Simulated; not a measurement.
**Doping HfZr2 in the C11b ordering with electrons and holes**

Wanted: the effect of band filling on phonon scattering in HfZr2 in the C11b ordering. The first relaxation steps of the session are not shown, so no cell shown is the starting entry, unless a step says so.

Method: DFT PBE, scalar-relativistic, plane waves, PAW; PAW set soft_1.

The structure was built from a prototype and need not be the compound's stable phase.

### Step 1. The cell after earlier relaxation steps

Symmetry: I4/mmm, No. 139, tetragonal system. Conventional cell: a = 3.187 Å, b = 3.187 Å, c = 13.560 Å, α = 90.00°, β = 90.00°, γ = 90.00°. Nearest to Hf lie 8 Zr at 3.16 Å and 4 Hf at 3.19 Å. Nearest to Zr lie 4 Hf at 3.16 Å and 8 Zr at 3.19 to 3.25 Å. Farther neighbours are not listed.

### Step 2. Relaxing tightly for phonons

Residual forces and stress shift phonon frequencies, so the cell is relaxed again, with tight thresholds and the mesh and smearing of this input. Earlier relaxation steps are not shown.

input.yaml reads:

```yaml
crystal:
  lattice:
    - [3.1868378901, 0.0, 1.4828e-06]
    - [0.0, 3.1868378901, 1.4828e-06]
    - [1.5934157904, 1.5934157904, 6.7798672277]
  atoms:
    - { symbol: Hf, position: [0.0, 0.0, 0.0] }
    - { symbol: Zr, position: [0.6638499491, 0.6638499491, 0.6723001017] }
    - { symbol: Zr, position: [0.3361500509, 0.3361500509, 0.3276998983] }
kpoints:
  mp_grid: { grid: [10, 10, 10] }
hamiltonian:
  xc: pbe
  pseudopotentials: { kind: paw, paw: { folder: soft_1 } }
scf:
  occupations: { method: methfessel_paxton, width: 0.2 }
output:
  forces: true
  stress: true
  eigenvalues: true
  write_density: true
  write_potential: true
  elf: true
  volumetric_format: npy
relax:
  adjacent_minimum: "off"
  f_tol: 0.001
  max_steps: 60
  cell: { stress_tol: 0.01 }
```

Started as:

```bash
> dft run input.yaml --threads 4 --pin off --max-ram 12288MiB --backend cpu --events-out ev --progress --plain --runs-dir out
```

Numbers of over 12 decimals in the logs are rounded to 6 here.

The log of the run:

```text
[the first part of the log is left out]
  E_vxc        = -619.960429  (∫ρ·V_xc dr)
  E_paw        = -13624.091600  (= ΣΔE_a)
  E_vpaw       = -246.248903  (= ΣTr[D̂ρ^β])
  E_aug_tail   = 0.000043  (compensation charges beyond the density's cutoff)
  E_ewald      = -6329.648895
  E_smearing   = 0.004648  (= −TS)
  E_closure    = 0.000000  (closes the sum)
  Σ components = -24089.789618   (vs F -24089.789618, Δ=0.00e0)
--- Forces (eV/Å), atoms counted from 1 ---
  atom   1  Hf     0.00000000     0.00000000     0.00000000
  atom   2  Zr    -0.00000000    -0.00000000     0.00014189
  atom   3  Zr     0.00000000     0.00000000    -0.00014189
  max |Σ_I F_I| component: 1.08e-19 eV/Å
--- Stress (GPa, compression-positive) ---
        0.002001       0.000000       0.000000
        0.000000       0.002001       0.000000
        0.000000       0.000000      -0.000199
  P = ⅓ Tr σ = 0.0013 GPa (0.013 kbar)
--- Band table (eV; the first three rows and the last of 102) ---
  k-point 0: bands = ["-46.6041", "-33.4065", "-33.3239", "-15.2931", "-15.0498", "-15.0498", "-11.6674", "-11.2189", "-11.2189", "-11.2014", "-11.0644", "-11.0644", "3.4525", "3.4589", "3.4624", "3.4624", "3.4768", "3.4863", "3.4863", "8.9984", "12.0634", "12.3176", "13.6001", "13.6659", "16.2395", "16.2991", "16.2991", "16.3304", "16.5443", "18.7912"]
  k-point 1: bands = ["-46.6041", "-33.4066", "-33.3239", "-15.2932", "-15.0498", "-15.0498", "-11.6639", "-11.2185", "-11.2185", "-11.2052", "-11.0649", "-11.0649", "3.4525", "3.4589", "3.4624", "3.4624", "3.4768", "3.4863", "3.4863", "9.0441", "11.9350", "12.3171", "13.4174", "13.8890", "16.2292", "16.2730", "16.3278", "16.3278", "16.7480", "18.5365"]
  k-point 2: bands = ["-46.6041", "-33.4066", "-33.3238", "-15.2934", "-15.0499", "-15.0499", "-11.6542", "-11.2173", "-11.2173", "-11.2153", "-11.0661", "-11.0661", "3.4526", "3.4589", "3.4624", "3.4624", "3.4768", "3.4863", "3.4863", "9.1772", "11.6284", "12.2848", "13.2493", "14.1766", "16.1095", "16.3415", "16.4137", "16.4137", "17.1525", "18.1008"]
  k-point 101: bands = ["-46.5676", "-33.2669", "-33.2666", "-15.4050", "-15.4049", "-15.1904", "-11.7318", "-11.7277", "-11.4845", "-11.4804", "-11.3311", "-11.3209", "3.4531", "3.4532", "3.4605", "3.4749", "3.4749", "3.4754", "3.4970", "12.2609", "12.5186", "13.1688", "13.3331", "13.4307", "14.5841", "15.0157", "17.0675", "17.5282", "17.6686", "19.6086"]
--- Relaxed structure (5 steps of the walk, 5 accepted, 1 SCFs on fresh bases) ---
  F+E_penalty+E_count = -24089.78961842 eV   max|allowed force component| = 1.419e-4 eV/Å   (the final SCF, on the basis selected at the relaxed cell)
  cell:  # Å, volume = 68.9690 Å³
    - [3.192638, -3.4559925373015626e-13, 1.4855114707398834e-6]
    - [-3.4559925373011163e-13, 3.192638, 1.4855114707397877e-6]
    - [1.596316, 1.596316, 6.766357]
  atoms:
    - { symbol: Hf, position: [0, 0, 0] }
    - { symbol: Zr, position: [0.664243, 0.664243, 0.671514] }
    - { symbol: Zr, position: [0.335757, 0.335757, 0.328486] }
```

Run time: 20 s. Hardware: 4 threads of Arm Neoverse V2, shared host; peak memory 0.51 GiB.

Step by step:

```
step  energy less that of the first step (eV)  largest force component (eV/Å)  pressure (GPa)  volume (Å³)
   1                                   0.0000                          0.0351            0.18        68.86
   2                                   0.0000                          0.0293           -0.24        69.13
   3                                  -0.0003                          0.0019            0.00        68.97
   4                                  -0.0003                          0.0016           -0.01        68.98
   5                                  -0.0003                          0.0001            0.00        68.97
   6                                  -0.0003                          0.0001            0.00        68.97
```

The log counts 1 steps on a newly chosen plane-wave basis, not all of them marked here; energy and pressure can jump at such steps.

```
conventional cell, symmetrised  before   after  change
                         a (Å)   3.187   3.193  +0.2 %
                         b (Å)   3.187   3.193  +0.2 %
                         c (Å)  13.560  13.533  -0.2 %
              volume (Å³/atom)   22.95   22.99  +0.2 %
```

Final coordinates:

```xyz
3
Lattice="3.1926 0.0000 0.0000 0.0000 3.1926 0.0000 1.5963 1.5963 6.7664" Properties=species:S:1:pos:R:3 pbc="T T T"
Hf    0.0000    0.0000    0.0000
Zr    3.1926    3.1926    4.5437
Zr    1.5963    1.5963    2.2227
```

This step gave:

```
pressure          : 0.001268 GPa
volume per atom   : 22.99 Å³/atom
metallic on mesh  : yes
gap on the k-mesh : 0 eV
```

Electrostatic potential energy in the ac plane of the conventional cell at fractional y = 0.000, with atoms of Hf and Zr within 0.2 Å of it. With pseudopotentials it is smooth inside the atoms' cores, unlike the true potential.

Ten even steps from '_' (-42 eV) to '@' (18 eV), each cell a mean:
```
======++##%%@@@@@@%%**======
****##%%%%@@@@@@@@@@%%####**
@@@@@@@@@@@@@@@@@@@@@@@@@@@@
@@@@@@@@@@@@@@@@@@@@@@@@@@@@
@@@@@@@@@@@@@@@@@@@@@@@@@@@@
@@@@@@@@@@@@@@@@@@@@@@@@@@@@
--==++##%%@@@@@@@@@@%%**++==
______--**%%@@@@@@##++::____
____..--**%%@@@@@@%%**--____
++++**%%%%@@@@@@@@@@%%##**++
@@@@@@@@@@@@@@@@@@@@@@@@@@@@
@@@@@@@@@@@@@@@@@@@@@@@@@@@@
@@@@@@@@@@@@@@@@@@@@@@@@@@@@
%%%%@@@@@@@@@@@@@@@@@@@@%%%%
::--++**%%@@@@@@@@%%%%**==--
______--**%%@@@@%%##++::____
____..==##%%@@@@@@%%**--..__
++**##%%%%@@@@@@@@@@%%%%****
@@@@@@@@@@@@@@@@@@@@@@@@@@@@
@@@@@@@@@@@@@@@@@@@@@@@@@@@@
@@@@@@@@@@@@@@@@@@@@@@@@@@@@
%%%%@@@@@@@@@@@@@@@@@@@@@@%%
==++**##%%@@@@@@@@%%%%**++++
++==--==**%%@@@@%%##**====++
```
Columns run along a (3.2 Å; values clipped at the 3rd and 97th percentile), rows up along c (13.5 Å), edges of the conventional cell, whose origin can differ from the input's. Atoms in or near the plane, at fractional coordinates: Hf at (0.00, 0.00), Zr at (0.00, 0.34), Zr at (0.00, 0.66).

Valence density in the ac plane of the conventional cell at fractional y = 0.000, with atoms of Hf and Zr within 0.2 Å of it. It is the smooth field of the valence electrons, not physical close to the nuclei.

Ten steps, logarithmic in the rise over the least value, from '0' (0 e/Å³) to '9' (40 e/Å³), each cell a mean:
```
98631000002468
22100000000112
00000000000000
00000000000000
00000000000000
00000000000000
33210000000123
55431000002345
55431000002345
22110000000122
00000000000000
00000000000000
00000000000000
00000000000000
33210000001233
55432000012455
44431000002344
22100000000112
00000000000000
00000000000000
00000000000000
00000000000000
44210000000134
99641000012579
```
Columns run along a (3.2 Å), rows up along c (13.5 Å), edges of the conventional cell, whose origin can differ from the input's. Atoms in or near the plane, at fractional coordinates: Hf at (0.00, 0.00), Zr at (0.00, 0.34), Zr at (0.00, 0.66).

ELF in the ac plane of the conventional cell at fractional y = 0.000, with atoms of Hf and Zr within 0.2 Å of it. It is the smooth field of the valence electrons, not physical close to the nuclei.

Ten even steps from '_' (0.19) to '@' (0.85), each cell a mean:
```
@@@@##==..__..::..__::**%%@@
::::..__..--++**++::..__..::
..::::--====++++++==----::..
##**++==::..........::==****
**++++==--::::..::::--==++**
______..--==++++++==::..____
++++==::....--==--....::==++
--++%%##--__________==%%##++
++##%%##--__....____==##%%**
==--::....--++**++::....----
......::--++++++++==--::....
****++==--::::..::::--==****
++++++==----::::::----==++++
______..--++******==::..____
****++::..::==++--....--++**
--++%%##--__________==%%##==
++##%%**::__....____--##%%**
--::..__..::==++==::__..::::
....::::--==========--::::..
##**++==::..........--==****
****++==--::::::::::--==++**
____..::--++******==--..____
++==--..__::==++==..__..--==
@@@@%%**::____..____--##@@@@
```
Columns run along a (3.2 Å), rows up along c (13.5 Å), edges of the conventional cell, whose origin can differ from the input's. Atoms in or near the plane, at fractional coordinates: Hf at (0.00, 0.00), Zr at (0.00, 0.34), Zr at (0.00, 0.66).

The largest force is now 1.4e-4 eV/Å and the largest stress component 0.0020 GPa, small enough for phonons.

(Continued in part 2 of 4.)

[Logs are printed without paths, hosts, clocks, repeated set-up lines and the standing remarks that a program may print on its own settings, such as how far it seeks lower states.]

[Hosts, paths, dates, database ids (printed as entryN), source tags and the programs' standing remarks are cut or masked in the printed files.]
